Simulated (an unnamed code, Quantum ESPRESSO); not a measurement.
# Mode couplings of CdPd in the L10 ordering in a second program, part 3 of 6

Each step names its level of theory.

So far, highest frequency, solved or plainly interpolated (cm⁻¹): step 4 (phonons and couplings with ph.x: Methfessel–Paxton smearing …) 198. The relaxed cell has a = 3.001, c = 3.657 Å (conventional setting).

The structure was built from a prototype and need not be the compound's stable phase.

### 5. Ground state with pw.x

Level of this step: DFT PBEsol, scalar-relativistic, plane waves, GBRV ultrasoft pseudopotentials (Quantum ESPRESSO).

ph.x needs a tightly converged ground state on the same k mesh; the cell is that of the step before.

File pw.in:

```
&control
   calculation = 'scf'
   prefix = 'x'
   outdir = './tmp'
   pseudo_dir = './pseudo'
   tprnfor = .true.
   tstress = .true.
/
&system
   ibrav = 6
   celldm(1) = 5.67166109
   celldm(3) = 1.21854212
   nat = 2
   ntyp = 2
   ecutwfc = 35.0
   ecutrho = 280.0
   occupations = 'smearing'
   smearing = 'mp'
   degauss = 0.01469973
   nbnd = 24
/
&electrons
   conv_thr = 1.0d-11
   mixing_beta = 0.5
/
ATOMIC_SPECIES
 Cd    112.4140  Cd.upf
 Pd    106.4200  Pd.upf
ATOMIC_POSITIONS crystal
 Cd     0.000000000   0.000000000   0.000000000
 Pd     0.500000000   0.500000000   0.500000000
K_POINTS automatic
 8 8 6 0 0 0
```

Run with:

```
$ OMP_NUM_THREADS=1 mpirun -n 4 pw.x -nk 4 -in pw.in > pw.x.log
```

Log:

```text
[banner, memory and clock lines left out]
Program PWSCF v.7.5

     G-vector sticks info

     bravais-lattice index     =            6
     lattice parameter (alat)  =       5.6717  a.u.
     unit-cell volume          =     222.3163 (a.u.)^3
     number of atoms/cell      =            2
     number of atomic types    =            2
     number of electrons       =        28.00
     number of Kohn-Sham states=           24
     kinetic-energy cutoff     =      35.0000  Ry
     charge density cutoff     =     280.0000  Ry
     scf convergence threshold =      1.0E-11
     mixing beta               =       0.5000
     number of iterations used =            8  plain     mixing
     Exchange-correlation= SLA  PW   PSX  PSC
                           (   1   4  10   8   0   0   0)

     celldm(1)=   5.671661  celldm(2)=   0.000000  celldm(3)=   1.218542
     celldm(4)=   0.000000  celldm(5)=   0.000000  celldm(6)=   0.000000

     crystal axes: (cart. coord. in units of alat)
               a(1) = (   1.000000   0.000000   0.000000 )
               a(2) = (   0.000000   1.000000   0.000000 )
               a(3) = (   0.000000   0.000000   1.218542 )

     reciprocal axes: (cart. coord. in units 2 pi/alat)
               b(1) = (  1.000000  0.000000  0.000000 )
               b(2) = (  0.000000  1.000000  0.000000 )
               b(3) = (  0.000000  0.000000  0.820653 )

     PseudoPot. # 1 for Cd read from file:
     ./pseudo/Cd.upf
     Pseudo is Ultrasoft + core correction, Zval = 12.0
     Using radial grid of  889 points,  6 beta functions with:
                l(1) =   0
                l(2) =   0
                l(3) =   1
                l(4) =   1
                l(5) =   2
                l(6) =   2
     Q(r) pseudized with  6 coefficients,  rinner =    1.000   1.000   1.000
                                                       1.000   1.000

     PseudoPot. # 2 for Pd read from file:
     ./pseudo/Pd.upf
     Pseudo is Ultrasoft + core correction, Zval = 16.0
     Using radial grid of  887 points,  6 beta functions with:
                l(1) =   0
                l(2) =   0
                l(3) =   1
                l(4) =   1
                l(5) =   2
                l(6) =   2
     Q(r) pseudized with  8 coefficients,  rinner =    1.130   1.130   1.130
                                                       1.130   1.130

     atomic species   valence    mass     pseudopotential
     Cd               12.00   112.41400     Cd( 1.00)
     Pd               16.00   106.42000     Pd( 1.00)

     16 Sym. Ops., with inversion, found

   Cartesian axes

     site n.     atom                  positions (alat units)
         1        Cd     tau(   1) = (   0.0000000   0.0000000   0.0000000  )
         2        Pd     tau(   2) = (   0.5000000   0.5000000   0.6092711  )

     number of k points=    60  Methfessel-Paxton smearing, width (Ry)=  0.0147
                       cart. coord. in units 2pi/alat
        k(    1) = (   0.0000000   0.0000000   0.0000000), wk =   0.0052083
        k(    2) = (   0.0000000   0.0000000   0.1367755), wk =   0.0104167
        k(    3) = (   0.0000000   0.0000000   0.2735509), wk =   0.0104167
        k(    4) = (   0.0000000   0.0000000  -0.4103264), wk =   0.0052083
        k(    5) = (   0.0000000   0.1250000   0.0000000), wk =   0.0208333
        k(    6) = (   0.0000000   0.1250000   0.1367755), wk =   0.0416667
        k(    7) = (   0.0000000   0.1250000   0.2735509), wk =   0.0416667
        k(    8) = (   0.0000000   0.1250000  -0.4103264), wk =   0.0208333
        k(    9) = (   0.0000000   0.2500000   0.0000000), wk =   0.0208333
        k(   10) = (   0.0000000   0.2500000   0.1367755), wk =   0.0416667
        k(   11) = (   0.0000000   0.2500000   0.2735509), wk =   0.0416667
        k(   12) = (   0.0000000   0.2500000  -0.4103264), wk =   0.0208333
        k(   13) = (   0.0000000   0.3750000   0.0000000), wk =   0.0208333
        k(   14) = (   0.0000000   0.3750000   0.1367755), wk =   0.0416667
        k(   15) = (   0.0000000   0.3750000   0.2735509), wk =   0.0416667
        k(   16) = (   0.0000000   0.3750000  -0.4103264), wk =   0.0208333
[...]
k(   53) = (   0.3750000  -0.5000000   0.0000000), wk =   0.0208333
        k(   54) = (   0.3750000  -0.5000000   0.1367755), wk =   0.0416667
        k(   55) = (   0.3750000  -0.5000000   0.2735509), wk =   0.0416667
        k(   56) = (   0.3750000  -0.5000000  -0.4103264), wk =   0.0208333
        k(   57) = (  -0.5000000  -0.5000000   0.0000000), wk =   0.0052083
        k(   58) = (  -0.5000000  -0.5000000   0.1367755), wk =   0.0104167
        k(   59) = (  -0.5000000  -0.5000000   0.2735509), wk =   0.0104167
        k(   60) = (  -0.5000000  -0.5000000  -0.4103264), wk =   0.0052083

     Dense  grid:    17609 G-vectors     FFT dimensions: (  32,  32,  40)

     Smooth grid:     6199 G-vectors     FFT dimensions: (  24,  24,  27)

     Initial potential from superposition of free atoms

     starting charge      27.0000, renormalised to      28.0000

     negative rho (up, down):  1.031E-01 0.000E+00
     Starting wfcs are   21 randomized atomic wfcs +    3 random wfcs

     Self-consistent Calculation

     iteration #  1     ecut=    35.00 Ry     beta= 0.50
     Davidson diagonalization with overlap
     ethr =  1.00E-02,  avg # of iterations =  4.7

     negative rho (up, down):  1.009E-01 0.000E+00

     total energy              =    -311.79117214 Ry
     estimated scf accuracy    <       3.07565771 Ry

     iteration #  2     ecut=    35.00 Ry     beta= 0.50
     Davidson diagonalization with overlap
     ethr =  1.00E-02,  avg # of iterations =  2.0

     negative rho (up, down):  1.021E-01 0.000E+00

     total energy              =    -312.83582460 Ry
     estimated scf accuracy    <       2.59527258 Ry

     iteration #  3     ecut=    35.00 Ry     beta= 0.50
     Davidson diagonalization with overlap
     ethr =  9.27E-03,  avg # of iterations =  1.6

     negative rho (up, down):  1.026E-01 0.000E+00

     total energy              =    -313.17805305 Ry
     estimated scf accuracy    <       0.04189920 Ry

     iteration #  4     ecut=    35.00 Ry     beta= 0.50
     Davidson diagonalization with overlap
     ethr =  1.50E-04,  avg # of iterations =  2.4

     negative rho (up, down):  1.030E-01 0.000E+00

     total energy              =    -313.18447648 Ry
     estimated scf accuracy    <       0.00098727 Ry

     iteration #  5     ecut=    35.00 Ry     beta= 0.50
     Davidson diagonalization with overlap
[...]
Davidson diagonalization with overlap
     ethr =  9.77E-13,  avg # of iterations =  3.6

     negative rho (up, down):  1.032E-01 0.000E+00

     End of self-consistent calculation

          k = 0.0000 0.0000 0.0000 (   781 PWs)   bands (ev):

   -33.9834 -33.8906 -33.8906   6.6697   6.8194   7.3401   7.7729   7.7729
     8.0463  12.4610  12.8861  14.3467  14.3467  14.6467  18.9082  24.4245
    24.4245  25.2056  31.1738  31.3042  32.2631  34.9881  34.9881  37.2427

          k = 0.0000 0.0000 0.1368 (   789 PWs)   bands (ev):

   -33.9857 -33.8907 -33.8907   6.7030   6.8997   7.7275   7.7848   7.7848
     8.0576  12.3930  12.7756  14.1614  14.1614  14.6202  17.2063  25.1230
    25.1230  27.4872  30.8457  31.2271  32.4825  34.4780  34.4780  35.0407

          k = 0.0000 0.0000 0.2736 (   769 PWs)   bands (ev):

   -33.9898 -33.8904 -33.8904   6.7731   7.0619   7.8102   7.8102   8.0812
     8.8584  12.1741  12.2561  13.8212  13.8212  14.5685  14.9660  26.9698
    26.9698  30.4126  30.5685  32.3551  32.4563  32.4563  32.7152  32.8273

          k = 0.0000 0.0000-0.4103 (   774 PWs)   bands (ev):

   -33.9921 -33.8904 -33.8904   6.8090   7.1450   7.8229   7.8229   8.0926
    10.5423  10.5853  12.1862  13.6625  13.6625  14.2377  14.5418  29.0711
    29.0711  30.1470  30.1470  30.2453  30.7433  31.9429  32.7886  37.1595

          k = 0.0000 0.1250 0.0000 (   789 PWs)   bands (ev):

   -33.9823 -33.9035 -33.8898   6.7481   6.9651   7.6015   7.7073   7.7990
     7.9876  12.5405  12.9294  13.9521  14.3122  14.4675  19.6710  22.5636
    24.9867  25.3155  31.1101  32.3713  33.4080  33.6287  35.4620  36.2551

          k = 0.0000 0.1250 0.1368 (   788 PWs)   bands (ev):

   -33.9846 -33.9034 -33.8896   6.7790   7.0398   7.6093   7.7949   7.9976
[...]
k = 0.0000 0.1250 0.2736 (   782 PWs)   bands (ev):

[...]
k = 0.0000 0.1250-0.4103 (   772 PWs)   bands (ev):

[...]
k = 0.0000 0.2500 0.0000 (   785 PWs)   bands (ev):

[...]
k = 0.0000 0.2500 0.1368 (   780 PWs)   bands (ev):

[...]
k = 0.0000 0.2500 0.2736 (   780 PWs)   bands (ev):

[...]
k = 0.0000 0.2500-0.4103 (   778 PWs)   bands (ev):

[...]
k = 0.0000 0.3750 0.0000 (   792 PWs)   bands (ev):

[...]
k = 0.0000 0.3750 0.1368 (   777 PWs)   bands (ev):

[...]
k = 0.0000 0.3750 0.2736 (   772 PWs)   bands (ev):

[...]
k = 0.0000 0.3750-0.4103 (   770 PWs)   bands (ev):

[...]
k = 0.0000-0.5000 0.0000 (   794 PWs)   bands (ev):

[...]
k = 0.0000-0.5000 0.1368 (   784 PWs)   bands (ev):

[...]
k = 0.0000-0.5000 0.2736 (   768 PWs)   bands (ev):

[...]
k = 0.0000-0.5000-0.4103 (   764 PWs)   bands (ev):

[...]
k = 0.1250 0.1250 0.0000 (   779 PWs)   bands (ev):

[...]
k = 0.1250 0.1250 0.1368 (   793 PWs)   bands (ev):

[...]
k = 0.1250 0.1250 0.2736 (   780 PWs)   bands (ev):

[...]
k = 0.1250 0.1250-0.4103 (   772 PWs)   bands (ev):

[...]
k = 0.1250 0.2500 0.0000 (   783 PWs)   bands (ev):

[...]
k = 0.1250 0.2500-0.4103 (   774 PWs)   bands (ev):

[...]
k = 0.1250 0.3750-0.4103 (   768 PWs)   bands (ev):

[...]
k = 0.1250-0.5000 0.0000 (   782 PWs)   bands (ev):

[...]
k = 0.1250-0.5000 0.1368 (   772 PWs)   bands (ev):

[...]
k = 0.1250-0.5000 0.2736 (   770 PWs)   bands (ev):

[...]
k = 0.1250-0.5000-0.4103 (   764 PWs)   bands (ev):

[...]
k = 0.2500 0.2500 0.1368 (   769 PWs)   bands (ev):

[...]
k = 0.2500 0.2500 0.2736 (   777 PWs)   bands (ev):

[...]
k = 0.2500 0.2500-0.4103 (   778 PWs)   bands (ev):

[...]
k = 0.2500 0.3750 0.0000 (   776 PWs)   bands (ev):

[...]
k = 0.2500 0.3750 0.1368 (   774 PWs)   bands (ev):

[...]
k = 0.2500 0.3750 0.2736 (   772 PWs)   bands (ev):

[...]
k = 0.2500 0.3750-0.4103 (   776 PWs)   bands (ev):

[...]
k = 0.2500-0.5000 0.0000 (   780 PWs)   bands (ev):

[...]
k = 0.2500-0.5000 0.1368 (   776 PWs)   bands (ev):

[...]
k = 0.2500-0.5000 0.2736 (   778 PWs)   bands (ev):

[...]
k = 0.2500-0.5000-0.4103 (   768 PWs)   bands (ev):

[...]
k = 0.3750 0.3750 0.0000 (   770 PWs)   bands (ev):

[...]
k = 0.3750 0.3750 0.1368 (   770 PWs)   bands (ev):

[...]
k = 0.3750 0.3750 0.2736 (   778 PWs)   bands (ev):

[...]
k = 0.3750 0.3750-0.4103 (   774 PWs)   bands (ev):

[...]
k = 0.3750-0.5000 0.0000 (   776 PWs)   bands (ev):

[...]
k = 0.3750-0.5000 0.1368 (   776 PWs)   bands (ev):

[...]
k = 0.3750-0.5000 0.2736 (   786 PWs)   bands (ev):

[...]
k = 0.3750-0.5000-0.4103 (   776 PWs)   bands (ev):

[...]
k =-0.5000-0.5000 0.0000 (   752 PWs)   bands (ev):

[...]
k =-0.5000-0.5000 0.1368 (   784 PWs)   bands (ev):

[...]
11.8708  13.1337  13.1337  14.0016  15.2634  17.2318  17.2318  20.8442
    21.7871  25.5511  26.3575  26.3575  27.0605  35.1884  35.1884  35.5057

          k =-0.5000-0.5000 0.2736 (   792 PWs)   bands (ev):

   -33.9740 -33.9682 -33.9682   6.8351   7.1962   7.1962   7.9613   8.5172
    11.7330  12.2546  12.2546  14.2512  15.2674  19.3540  19.3540  20.3558
    21.9995  24.2086  24.2086  24.3190  24.6918  37.6978  37.6978  39.2567

          k =-0.5000-0.5000-0.4103 (   776 PWs)   bands (ev):

   -33.9755 -33.9680 -33.9680   6.9080   7.2331   7.2331   8.1663   8.5183
    11.6427  11.9246  11.9246  14.3960  15.2703  20.0722  21.7348  21.7348
    21.7819  21.7819  22.3652  23.4473  23.9050  39.7111  40.9313  40.9313

     the Fermi energy is    15.9729 ev

!    total energy              =    -313.18482517 Ry
     estimated scf accuracy    <          1.9E-12 Ry
     smearing contrib. (-TS)   =       0.00012639 Ry
     internal energy E=F+TS    =    -313.18495156 Ry

     The total energy is F=E-TS. E is the sum of the following terms:
     one-electron contribution =     -62.64614987 Ry
     hartree contribution      =      57.80753014 Ry
     xc contribution           =     -70.30734954 Ry
     ewald contribution        =    -238.03898229 Ry

     convergence has been achieved in  11 iterations

     negative rho (up, down):  1.032E-01 0.000E+00

     Forces acting on atoms (cartesian axes, Ry/au):

     atom    1 type  1   force =     0.00000000    0.00000000    0.00000000
     atom    2 type  2   force =     0.00000000    0.00000000    0.00000000

     Total force =     0.000000     Total SCF correction =     0.000000

     Computing stress (Cartesian axis) and pressure

     negative rho (up, down):  1.032E-01 0.000E+00
          total   stress  (Ry/bohr**3)                   (kbar)     P=      -18.40
  -0.00013551   0.00000000   0.00000000          -19.93        0.00        0.00
   0.00000000  -0.00013551   0.00000000            0.00      -19.93        0.00
   0.00000000   0.00000000  -0.00010426            0.00        0.00      -15.34

     XML data file, charge density, pseudopotentials, collected wavefunctions
```

This step gave:

```yaml
pressure: -1.840 GPa
```

With these potentials, mesh and smearing the cell is at -1.8 GPa; at this low cutoff most of that is Pulay stress.

[end of part 3 of 6]

[Logs are printed without paths, hosts, clocks, repeated set-up lines and the standing remarks that a program may print on its own settings, such as how far it seeks lower states.]

[Hosts, paths, dates, database ids (printed as entryN), source tags and the programs' standing remarks are cut or masked in the printed files.]
